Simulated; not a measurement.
## Band gap of CsH (rocksalt (001) film, 3 layers) from density functionals to GW

Wanted: a ladder of band gaps for CsH (rocksalt (001) film, 3 layers), cheapest first.

Program: an electronic-structure code. Level of theory: density functionals, hybrids and G0W0, plane waves, PAW. Results are calculated unless marked as measured.

This is a report of a sequence of runs, with most program output left out.

## 1. Set-up

The cell holds 6 atoms: 3 Cs and 3 H. Cell: a = 4.509 Å, b = 4.509 Å, c = 35.300 Å, α = 90.0°, β = 90.0°, γ = 90.0°. It derives from CsH. Vacuum lies along c.

The structure was relaxed with LDA (ions only). The runs that relaxed it are not among those shown. Spin-orbit coupling is left out unless a step names it. The default PAW set here is soft_2. Its files were made with PBE. The Coulomb interaction is cut off across the vacuum.

## 2. LDA on the 4×4×1 mesh

Levels along a band path, at the cheap level, show where the edges lie and whether the meshes to come will hold them.

This step: DFT, LDA, plane waves, PAW.

The input, input.yaml:

```yaml
crystal:
  lattice:
    - [4.5085128368, 0.0, 0.0]
    - [0.0, 4.5085128368, 0.0]
    - [0.0, 0.0, 35.3]
  atoms:
    - { symbol: Cs, position: [0.0, 0.0, 0.4145162091] }
    - { symbol: H, position: [0.5, 0.5, 0.4155705441] }
    - { symbol: Cs, position: [0.5, 0.5, 0.5] }
    - { symbol: H, position: [0.0, 0.0, 0.5] }
    - { symbol: Cs, position: [0.0, 0.0, 0.5854837909] }
    - { symbol: H, position: [0.5, 0.5, 0.5844294559] }
  periodic: [true, true, false]
kpoints:
  mp_grid: { grid: [4, 4, 1] }
  band_path:
    path: [[0, 0, 0], [0.5, 0, 0], [0.5, 0.5, 0], [0, 0.5, 0], [0, 0, 0]]
    npoints: 10
hamiltonian:
  xc: lda
scf:
  occupations: { method: fermi_dirac, width: 0.02 }
  n_extra_bands: 6
output:
  eigenvalues: true
  forces: true
  stress: true
  write_density: true
  write_potential: true
  elf: true
  volumetric_format: npy
```

The run is started by

```console
$ dft run input.yaml --threads 4 --pin off --max-ram 17510MiB --backend cpu --events-out ev --progress --plain --runs-dir out
```

Wall time 7.2 s (4 threads of Arm Neoverse V2, shared host); peak memory 0.9 GiB; 27 s of CPU time.

Numbers from this step:

- filled bands: 15
- gap: 2.133 eV
- valence top at: X
- conduction bottom at: X
- least direct gap: 2.133 eV
- cell height: 35.3 Å
- thickness between outer atoms: 6.035 Å
- ionisation potential (top face): 3.306 eV
- electron affinity (top face): 1.174 eV

The gap is direct, at (0.500, 0.000, 0.000).

## 3. LDA+SOC on the 4×4×1 mesh

Spin-orbit coupling can split or shift the edges; a non-collinear run measures by how much.

This step: DFT, LDA with spin-orbit coupling, plane waves, PAW.

input.yaml, the sections that differ from step 2:

```yaml
kpoints:
  mp_grid: { grid: [4, 4, 1] }
  band_path:
    path: [[0.0, 0.0, 0.0], [0.5, 0.0, 0.0], [0.5, 0.5, 0.0], [0.0, 0.5, 0.0]]
    npoints: 1
scf:
  occupations: { method: fixed }
  n_extra_bands: 12
magnetization:
  noncollinear: true
  spin_orbit: true
# crystal, hamiltonian, output: as in step 2
```

The job ended after 27 s (4 threads; peak memory 2.2 GiB).

Numbers from this step:

| Quantity | Value |
| --- | --- |
| gap | 2.131 eV |
| valence top at | X |
| conduction bottom at | X |
| least direct gap | 2.131 eV |
| cell height | 35.3 Å |
| thickness between outer atoms | 6.035 Å |
| ionisation potential (top face) | 3.308 eV |
| electron affinity (top face) | 1.176 eV |

The gap is that of LDA.

## 4. HSE06 on the 4×4×1 mesh

HSE06 mixes in a quarter of exact exchange at short range. Exchange couples all pairs of k points, which makes a full band path dear, so levels are read on the mesh and at chosen points.

This step: DFT, HSE06, plane waves, PAW.

Edit input.yaml of step 3 so:

```diff
@@ -19,16 +19,7 @@
 hamiltonian:
-  xc: lda
+  xc: hse06
 scf:
   occupations: { method: fixed }
-  n_extra_bands: 12
-magnetization:
-  noncollinear: true
-  spin_orbit: true
+  n_extra_bands: 6
 output:
   eigenvalues: true
-  forces: true
-  stress: true
-  write_density: true
-  write_potential: true
-  elf: true
-  volumetric_format: npy
```

It took 2.2 min on 4 threads; peak memory 2.6 GiB; 8.6 min of CPU time.

Numbers from this step:

```
gap                             : 3.202 eV
valence top at                  : X
conduction bottom at            : Γ
least direct gap                : 3.387 eV
ionisation potential (top face) : 3.711 eV
electron affinity (top face)    : 0.5083 eV
```

The gap stands +1.07 eV against LDA, and the conduction bottom moves to Γ.

## 5. G0W0@LDA, 4×4×1 mesh, 491 empty bands, screening to 45 eV

G0W0 replaces the xc potential by the self-energy, built once from these orbitals. Only a window of levels is corrected, while the sums run over the empty bands that the input names.

This step: G0W0 on LDA, plane waves, PAW.

Edit input.yaml of step 4 so:

```diff
@@ -15,11 +15,12 @@
   mp_grid: { grid: [4, 4, 1] }
-  band_path:
-    path: [[0.0, 0.0, 0.0], [0.5, 0.0, 0.0], [0.5, 0.5, 0.0], [0.0, 0.5, 0.0]]
-    npoints: 1
 hamiltonian:
-  xc: hse06
+  xc: lda
 scf:
   occupations: { method: fixed }
-  n_extra_bands: 6
-output:
-  eigenvalues: true
+  convergence: { dr2_threshold: 1.0e-10 }
+gw:
+  n_empty_bands: 491
+  ecut_chi: 45.0
+  qp_bands: [v2, c2]
+  qp_kpoints: band_edges
+  screening: { model: contour_deformation }
```

It took 2.6 min on 4 threads; peak memory 4.8 GiB.

This step gave:

| Quantity | Value |
| --- | --- |
| bands summed | 506 |
| plane waves in the screening matrix | 531 |
| G0W0 gap on the mesh | 4.380 eV |
| k of the valence top | 0, -0.5, 0 |
| k of the conduction bottom | 0, 0, 0 |
| starting gap on the mesh | 2.133 eV |
| least direct G0W0 gap on the computed points | 4.522 eV |

The gap on the mesh goes from 2.13 eV to 4.38 eV, a correction of +2.25 eV, though a band edge has moved to another state.

## 6. Gap and cost by level

Times are wall times on 4 threads of Arm Neoverse V2, shared host, good to a factor of about two. G0W0 rows are gaps on the mesh, lowered by the amount that the mesh misses the start's edges, a rough step that assumes the same correction there, and left as they are where G0W0 moved an edge. Each GW time includes its own self-consistent start, and the row with a band path holds that path's cost.

| level | mesh | empty bands, cutoff | gap (eV) | least direct gap (eV) | time |
| --- | --- | --- | --- | --- | --- |
| LDA | 4×4×1 | - | 2.13 | 2.13 | 7.2 s |
| LDA+SOC | 4×4×1 | - | 2.13 | 2.13 | 27 s |
| HSE06 | 4×4×1 | - | 3.20 | 3.39 | 2.2 min |
| G0W0@LDA | 4×4×1 | 491, 45 eV | 4.38 | - | 2.6 min |

## 7. What came out

| Quantity | Value |
| --- | --- |
| LDA | 2.13 eV |
| LDA+SOC | 2.13 eV |
| HSE06 | 3.20 eV |
| G0W0@LDA | 4.38 eV (506 bands) |
| how G0W0 is read | gap on the mesh, lowered by the amount that the mesh misses the start's edges, a rough step that assumes the same correction there |
| known limits | not at the basis limit; coarse mesh for a sheet; no spin-orbit coupling |

No functional comes within 0.25 eV of G0W0@LDA. Of the functionals, HSE06 lies nearest G0W0@LDA (−1.18 eV). Spin-orbit coupling changes the LDA gap by −0.002 eV; only rows marked SOC hold it. G0W0 puts an edge on another state, which the coupling can shift by another amount. Bands and cutoff are finite, so the gap is not at the basis limit. The miss can reach some tenths of an eV and take either sign; the mesh is an error of its own. In a film the band edges may be surface states, so its gap need not approach the bulk's. At these cutoffs the gaps of films stand short of the band limit, often by tenths of an eV, while the trend with thickness is less touched. The mesh in the plane is coarse for a sheet; gap and any exciton binding can still move on denser ones.

[Paths, hosts, dates, memory and timing lines, banners, echoed tables and standing remarks are left out of the program output.]

[Logs are printed without paths, hosts, clocks, repeated set-up lines and the standing remarks that a program may print on its own settings, such as how far it seeks lower states.]

[Runs of the session that timed out or met a known fault of the program may be left out.]

[Cells called generated may have been cut or substituted from an entry of the Crystallography Open Database or the Materials Project.]

[Hosts, paths, dates, database ids (printed as entryN), source tags and the programs' standing remarks are cut or masked in the printed files.]
